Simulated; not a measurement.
# TaC/SiC/TaN: conductance against the thickness of the layer, part 2 of 6

How fast does the current through TaC/SiC/TaN fall with each added layer? The lower electrode is TaC rock salt(111), the upper one TaN rock salt(111); the barrier is SiC wurtzite(0001) (whole bilayers). In the first transport cell, after relaxation, the nearest pair of electrode and barrier is C–C at 2.93 Å, at a slant, too long for a bond, at the lower face and Ta–C at 2.67 Å, along the normal, at the upper one. A gap without bonds adds to the barrier. All share a net of side 3.09 Å, which strains the lower electrode by -2.5 %, the upper one by -1.1 % and the barrier by +0.0 %, against typed lattice constants near PBE's. The first steps treat the bulk electrodes alone.

PBE DFT, plane waves, PAW files (the session's first sound run).

So far. Step 2 (The strained electrode, electrode TaC rock salt(111)): Little changed from the start: no atom moved by 0.005 Å and no cell edge by 0.1 %.

**4. Relaxation**

System of this step: TaC/SiC/TaN. The cell holds 16 atoms: 4 Ta, 6 C, 4 Si and 2 N. Its edges and angles: a = 3.090 Å, b = 3.090 Å, c = 35.369 Å, α = 90.0°, β = 90.0°, γ = 120.0°. Vacuum lies along c.

Tunnelling depends exponentially on distance, so the interfaces are relaxed first. A short slab in vacuum serves: only the barrier and the layers next to it are taken over, and later cells can add or drop layers in the barrier's middle. The dipole correction removes the field that unlike faces would set up across the vacuum.

The input, input.yaml:

```yaml
crystal:
  lattice:
    - [3.09, 0.0, 0.0]
    - [-1.545, 2.6760184977, 0.0]
    - [0.0, 0.0, 35.3687027346]
  atoms:
    - { symbol: Ta, position: [0.33333333, 0.66666667, 0.2261886748] }
    - { symbol: C, position: [0.66666667, 0.33333333, 0.263382823] }
    - { symbol: Ta, position: [0.0, 0.0, 0.3005769713] }
    - { symbol: C, position: [0.33333333, 0.66666667, 0.3377711195] }
    - { symbol: C, position: [0.66666667, 0.33333333, 0.3688720623] }
    - { symbol: Si, position: [0.0, 0.0, 0.3865037522] }
    - { symbol: C, position: [0.0, 0.0, 0.4405455986] }
    - { symbol: Si, position: [0.66666667, 0.33333333, 0.4581772885] }
    - { symbol: C, position: [0.66666667, 0.33333333, 0.5122191349] }
    - { symbol: Si, position: [0.0, 0.0, 0.5298508249] }
    - { symbol: C, position: [0.0, 0.0, 0.5838926713] }
    - { symbol: Si, position: [0.66666667, 0.33333333, 0.6015243612] }
    - { symbol: Ta, position: [0.0, 0.0, 0.664726416] }
    - { symbol: "N", position: [0.33333333, 0.66666667, 0.7010880524] }
    - { symbol: Ta, position: [0.66666667, 0.33333333, 0.7374496888] }
    - { symbol: "N", position: [0.0, 0.0, 0.7738113252] }
kpoints:
  mp_grid: { grid: [8, 8, 1] }
scf:
  occupations: { method: fermi_dirac, width: 0.1 }
  max_iter: 150
hamiltonian:
  xc: pbe
efield:
  axis: 3
  dipole_correction: true
relax:
  f_tol: 0.04
  max_steps: 60
output:
  forces: true
```

On the command line:

```console
$ dft run input.yaml --threads 4 --pin off --max-ram 10240MiB --backend cpu --events-out ev --progress --plain --runs-dir out
```

Numbers of over 12 decimals in the logs are rounded to 6 here.

Output:

```text
[...]
Crystal: 16 atoms, lattice volume = 292.460 Å³
Basis set: ecut = 420 eV, 5675 PW (Γ), exchange–correlation on 48×48×480 points (8 copies of the dense FFT grid, shifted against one another)
Bands: 67, of which v1, the nominal top of the filled ones, is band 51 counted from 1 (50 counted from 0)
Symmetry: 6 space group operations
[...]
k-points: 10 of 64 (time reversal used)
[...]
SCF iter   1: F=—  HF=-44542.844743 eV  |F-HF|=—  |Δ(HF+E_count)|=         —  Δρ=1.62e-2  dr2=4.40e1  ethr=1.77e-3  p=-0.087 e·Å  D=-5.39e-2 V/Å  ΔV_dip=1.91 eV  dr2_dipole=3.29e1  V_vac-E_F(+/−)=6.86/4.95 eV  ⟨swp⟩=8.6  Hψ=3709  notcnv=0  defer=5
efield: sawtooth ramp at fractional position 0.9500 (placed from the atoms, in the widest stretch of the axis that holds none; the zero of the levels goes with the place), width 0.1000; the density the first Hamiltonian is built on has a dipole p = -0.087 e·Å; the dipole correction subtracts the counter field D = -5.39e-2 V/Å, which shifts the + side's vacuum level by +1.91 eV against the − side's; the planar-averaged density in the ramp window peaks in size at 8.2e-5 e/Å³
[...]
SCF iter   2: F=—  HF=-44542.884872 eV  |F-HF|=—  |Δ(HF+E_count)|=   4.01e-2  Δρ=1.62e-2  dr2=6.20e1  ethr=1.77e-3  p=-0.120 e·Å  D=-7.45e-2 V/Å  ΔV_dip=2.63 eV  dr2_dipole=4.48e1  V_vac-E_F(+/−)=7.64/5.01 eV  ⟨swp⟩=4.1  Hψ=1175  notcnv=0  defer=18
[...]
SCF iter   9: F=-44542.456815 eV  HF=-44542.456819 eV  |F-HF|=3.37e-6  |Δ(HF+E_count)|=   5.00e-6  Δρ=2.21e-5  dr2=3.83e-6  ethr=3.92e-8  p=-0.112 e·Å  D=-6.90e-2 V/Å  ΔV_dip=2.44 eV  dr2_dipole=2.05e-7  V_vac-E_F(+/−)=7.28/4.84 eV  ⟨swp⟩=5.3  Hψ=2498  notcnv=0
SCF 1 converged in 9 iterations: F = -44542.456815 eV  dr2 = 3.83e-6
[...]
relax step   1: F+E_penalty+E_count = -44542.45681523 eV  Δ(F+E_penalty+E_count) = +0.000e0 eV  max|allowed force component| = 5.258e0 eV/Å  Δτ_max = 0.0000 Å  (9 SCF iters, dr2 threshold 4.00e-5 eV, accepted)
[...]
SCF iter   1: F=—  HF=-44545.221297 eV  |F-HF|=—  |Δ(HF+E_count)|=         —  Δρ=1.87e-2  dr2=2.20e1  ethr=3.10e-3  p=-0.112 e·Å  D=-6.91e-2 V/Å  ΔV_dip=2.44 eV  dr2_dipole=1.78e1  V_vac-E_F(+/−)=7.36/4.92 eV  ⟨swp⟩=6.5  Hψ=2133  notcnv=0  defer=12
efield: sawtooth ramp at fractional position 0.9500 (handed on by an earlier solve), width 0.1000; the density the first Hamiltonian is built on has a dipole p = -0.112 e·Å; the dipole correction subtracts the counter field D = -6.91e-2 V/Å, which shifts the + side's vacuum level by +2.44 eV against the − side's; the planar-averaged density in the ramp window peaks in size at 8.0e-6 e/Å³
[...]
SCF iter   2: F=—  HF=-44544.923742 eV  |F-HF|=—  |Δ(HF+E_count)|=   2.98e-1  Δρ=1.43e-2  dr2=5.69e0  ethr=3.10e-3  p=0.001 e·Å  D=4.65e-4 V/Å  ΔV_dip=-0.02 eV  dr2_dipole=2.47e0  V_vac-E_F(+/−)=4.66/4.68 eV  ⟨swp⟩=3.4  Hψ=1333  notcnv=0  defer=19
[...]
SCF iter   6: F=-44544.710745 eV  HF=-44544.710757 eV  |F-HF|=1.19e-5  |Δ(HF+E_count)|=   3.98e-5  Δρ=4.72e-5  dr2=1.96e-5  ethr=9.80e-8  p=-0.040 e·Å  D=-2.49e-2 V/Å  ΔV_dip=0.88 eV  dr2_dipole=7.43e-8  V_vac-E_F(+/−)=5.64/4.76 eV  ⟨swp⟩=3.7  Hψ=2784  notcnv=0
SCF 2 converged in 6 iterations: F = -44544.710745 eV  dr2 = 1.96e-5
relax step   2: F+E_penalty+E_count = -44544.71074498 eV  Δ(F+E_penalty+E_count) = -2.254e0 eV  max|allowed force component| = 3.129e0 eV/Å  Δτ_max = 0.1947 Å  (6 SCF iters, dr2 threshold 1.00e-4 eV, accepted)
SCF iter   1: F=—  HF=-44545.828247 eV  |F-HF|=—  |Δ(HF+E_count)|=         —  Δρ=1.72e-2  dr2=5.46e0  ethr=3.10e-3  p=-0.040 e·Å  D=-2.49e-2 V/Å  ΔV_dip=0.88 eV  dr2_dipole=5.09e0  V_vac-E_F(+/−)=5.77/4.89 eV  ⟨swp⟩=6.0  Hψ=2094  notcnv=0  defer=13
[...]
SCF iter   6: F=-44545.562200 eV  HF=-44545.562226 eV  |F-HF|=2.57e-5  |Δ(HF+E_count)|=   2.41e-5  Δρ=5.96e-5  dr2=3.21e-5  ethr=9.80e-8  p=-0.017 e·Å  D=-1.07e-2 V/Å  ΔV_dip=0.38 eV  dr2_dipole=1.29e-6  V_vac-E_F(+/−)=5.17/4.79 eV  ⟨swp⟩=4.0  Hψ=2800  notcnv=0
SCF 3 converged in 6 iterations: F = -44545.562200 eV  dr2 = 3.21e-5
[...]
relax step   3: F+E_penalty+E_count = -44545.56220043 eV  Δ(F+E_penalty+E_count) = -8.515e-1 eV  max|allowed force component| = 1.655e0 eV/Å  Δτ_max = 0.1958 Å  (6 SCF iters, dr2 threshold 1.00e-4 eV, accepted)
[...]
relax step   4: F+E_penalty+E_count = -44545.93329527 eV  Δ(F+E_penalty+E_count) = -3.711e-1 eV  max|allowed force component| = 8.361e-1 eV/Å  Δτ_max = 0.1938 Å  (6 SCF iters, dr2 threshold 1.00e-4 eV, accepted)
[...]
relax step   5: F+E_penalty+E_count = -44546.02719560 eV  Δ(F+E_penalty+E_count) = -9.390e-2 eV  max|allowed force component| = 2.695e-1 eV/Å  Δτ_max = 0.2000 Å  (6 SCF iters, dr2 threshold 1.00e-4 eV, accepted)
[...]
relax step   6: F+E_penalty+E_count = -44546.03588767 eV  Δ(F+E_penalty+E_count) = -8.692e-3 eV  max|allowed force component| = 1.488e-1 eV/Å  Δτ_max = 0.0689 Å  (6 SCF iters, dr2 threshold 7.54e-6 eV, accepted)
[...]
relax step   7: F+E_penalty+E_count = -44546.03947473 eV  Δ(F+E_penalty+E_count) = -3.587e-3 eV  max|allowed force component| = 4.483e-2 eV/Å  Δτ_max = 0.0259 Å  (5 SCF iters, dr2 threshold 2.30e-6 eV, accepted)
SCF iter   1: F=—  HF=-44546.040393 eV  |F-HF|=—  |Δ(HF+E_count)|=         —  Δρ=1.03e-3  dr2=1.86e-2  ethr=6.89e-5  p=-0.018 e·Å  D=-1.14e-2 V/Å  ΔV_dip=0.40 eV  dr2_dipole=1.10e-2  V_vac-E_F(+/−)=5.26/4.85 eV  ⟨swp⟩=2.0  Hψ=1218  notcnv=0  defer=26
[...]
SCF iter   6: F=-44546.039685 eV  HF=-44546.039684 eV  |F-HF|=6.99e-8  |Δ(HF+E_count)|=   2.72e-7  Δρ=4.38e-6  dr2=9.29e-8  ethr=9.80e-11  p=-0.019 e·Å  D=-1.16e-2 V/Å  ΔV_dip=0.41 eV  dr2_dipole=2.44e-9  V_vac-E_F(+/−)=5.27/4.86 eV  ⟨swp⟩=6.0  Hψ=2838  notcnv=0
[...]
SCF 8 converged in 6 iterations: F = -44546.039685 eV  dr2 = 9.29e-8
relax step   8: F+E_penalty+E_count = -44546.03968456 eV  Δ(F+E_penalty+E_count) = -2.098e-4 eV  max|allowed force component| = 3.795e-2 eV/Å  Δτ_max = 0.0097 Å  (6 SCF iters, accepted)
SCF converged after 6 iterations
Free energy (F): -44546.039685 eV
[...]
Internal energy: -44545.854968 eV  (E = F + TS)
E sigma→0 (E₀):  -44545.947326 eV
Entropy (-TS):   -0.184716 eV (-11.545 meV/atom)
Fermi energy:    6.861991 eV
Dipole field:    D = -0.011674 V/Å  (p = -0.018868 e·Å, saw-weighted, corrected)
Work function:   Φ+ = 5.2683 eV   Φ− = 4.8553 eV
Levels:          The Fermi level and band energies are counted from a zero that moves with the ramp; work functions are not
Vacuum region:   at the solve's end the planar-averaged density reaches 1.40e-5 e/Å³ inside the ramp window [0.9134, 0.0699] (bound 1e-5 e/Å³), and -4.30e-6 e/Å³ on another of its planes; by the running means of the window's planes the mean density over a ramp is at most 1.18e-5 e/Å³, which is held to the bound (the quickstart, § The vacuum guard, A window that rings)
[...]
--- Forces (eV/Å), atoms counted from 1 ---
  atom   1  Ta    -0.00000000    -0.00000000     0.00147867
  atom   2  C      0.00000000     0.00000000     0.00519778
  atom   3  Ta     0.00000000    -0.00000000    -0.00055153
  atom   4  C      0.00000000    -0.00000000    -0.01122372
  atom   5  C      0.00000000    -0.00000000    -0.01809508
  atom   6  Si     0.00000000     0.00000000     0.03795227
  atom   7  C      0.00000000     0.00000000    -0.02247474
  atom   8  Si     0.00000000    -0.00000000     0.02319031
  atom   9  C      0.00000000    -0.00000000    -0.00702125
  atom  10  Si     0.00000000     0.00000000    -0.01835155
  atom  11  C      0.00000000     0.00000000     0.01867945
  atom  12  Si     0.00000000    -0.00000000    -0.00657290
  atom  13  Ta     0.00000000    -0.00000000    -0.00416158
  atom  14  N      0.00000000     0.00000000     0.00614224
  atom  15  Ta     0.00000000    -0.00000000    -0.00401820
  atom  16  N      0.00000000    -0.00000000    -0.00008193
  max |Σ_I F_I| component: 8.82e-5 eV/Å
--- Relaxed structure (8 steps of the walk, 8 accepted, 0 SCFs on fresh bases) ---
  F+E_penalty+E_count = -44546.03968456 eV   max|allowed force component| = 3.795e-2 eV/Å
  atoms:
    - { symbol: Ta, position: [0.333333, 0.666667, 0.213161] }
    - { symbol: C, position: [0.666667, 0.333333, 0.244622] }
    - { symbol: Ta, position: [-5.80811303774028e-17, 3.469446951953536e-17, 0.286708] }
    - { symbol: C, position: [0.333333, 0.666667, 0.316925] }
    - { symbol: C, position: [0.666667, 0.333333, 0.382531] }
    - { symbol: Si, position: [-2.9688414662271437e-17, 3.469446951953619e-17, 0.391984] }
    - { symbol: C, position: [-2.5040356695546288e-17, 3.469446951953616e-17, 0.449194] }
    - { symbol: Si, position: [0.666667, 0.333333, 0.464368] }
    - { symbol: C, position: [0.666667, 0.333333, 0.520131] }
    - { symbol: Si, position: [-2.862353733023881e-17, 3.469446951953615e-17, 0.536057] }
    - { symbol: C, position: [-2.6401433743584242e-17, 3.469446951953615e-17, 0.591613] }
    - { symbol: Si, position: [0.666667, 0.333333, 0.608409] }
    - { symbol: Ta, position: [-3.435763921416015e-17, 3.469446951953615e-17, 0.667025] }
    - { symbol: N, position: [0.333333, 0.666667, 0.703388] }
    - { symbol: Ta, position: [0.666667, 0.333333, 0.742237] }
    - { symbol: N, position: [-4.592387821237699e-17, 3.4694469519536136e-17, 0.768227] }
```

Run time: 32 s. Hardware: 4 threads of Arm Neoverse V1, shared host; peak memory 0.79 GiB; 2 min of CPU time.

The steps of the relaxation:

| step | energy less that of the first step (eV) | largest force component (eV/Å) |
| --- | --- | --- |
| 1 | 0.0000 | 5.2582 |
| 2 | -2.2539 | 3.1295 |
| 3 | -3.1054 | 1.6554 |
| 4 | -3.4765 | 0.8361 |
| 5 | -3.5704 | 0.2695 |
| 6 | -3.5791 | 0.1488 |
| 7 | -3.5827 | 0.0448 |
| 8 | -3.5829 | 0.0379 |

Forces are held to the 6 operations that the run works with; a distortion that breaks them can't arise in this run.

The atoms that moved most (Å):

| atom | dx | dy | dz | length |
| --- | --- | --- | --- | --- |
| C4 | 0.000 | 0.000 | -0.737 | 0.737 |
| C2 | 0.000 | 0.000 | -0.664 | 0.664 |
| Ta3 | 0.000 | 0.000 | -0.491 | 0.491 |
| C5 | 0.000 | 0.000 | 0.483 | 0.483 |
| Ta1 | 0.000 | 0.000 | -0.461 | 0.461 |
| C7 | 0.000 | 0.000 | 0.306 | 0.306 |
| C9 | 0.000 | 0.000 | 0.280 | 0.280 |
| C11 | 0.000 | 0.000 | 0.273 | 0.273 |

Final coordinates:

```cif
data_structure
_symmetry_space_group_name_H-M 'P 1'
_symmetry_Int_Tables_number 1
_cell_length_a 3.0900
_cell_length_b 3.0900
_cell_length_c 35.3687
_cell_angle_alpha 90.000
_cell_angle_beta 90.000
_cell_angle_gamma 120.000
_cell_volume 292.46
loop_
_atom_site_label
_atom_site_type_symbol
_atom_site_fract_x
_atom_site_fract_y
_atom_site_fract_z
_atom_site_occupancy
Ta1 Ta 0.33333 0.66667 0.21316 1
C2 C 0.66667 0.33333 0.24462 1
Ta3 Ta 0.00000 0.00000 0.28671 1
C4 C 0.33333 0.66667 0.31692 1
C5 C 0.66667 0.33333 0.38253 1
Si6 Si 0.00000 0.00000 0.39198 1
C7 C 0.00000 0.00000 0.44919 1
Si8 Si 0.66667 0.33333 0.46437 1
C9 C 0.66667 0.33333 0.52013 1
Si10 Si 0.00000 0.00000 0.53606 1
C11 C 0.00000 0.00000 0.59161 1
Si12 Si 0.66667 0.33333 0.60841 1
Ta13 Ta 0.00000 0.00000 0.66702 1
N14 N 0.33333 0.66667 0.70339 1
Ta15 Ta 0.66667 0.33333 0.74224 1
N16 N 0.00000 0.00000 0.76823 1
```

This step gave:

```yaml
free_energy: -44546.0397 eV
fermi_energy: 6.862 eV
```

The largest force component on a free atom ends at 0.038 eV/Å. At one or more of this run's solves the program warned of density in the dipole ramp over its bound, where dipole, forces and levels can be off.

(Part 2 of 6 ends here.)

[Logs are printed without paths, hosts, clocks, repeated set-up lines and the standing remarks that a program may print on its own settings, such as how far it seeks lower states.]

[Hosts, paths, dates, database ids (printed as entryN), source tags and the programs' standing remarks are cut or masked in the printed files.]
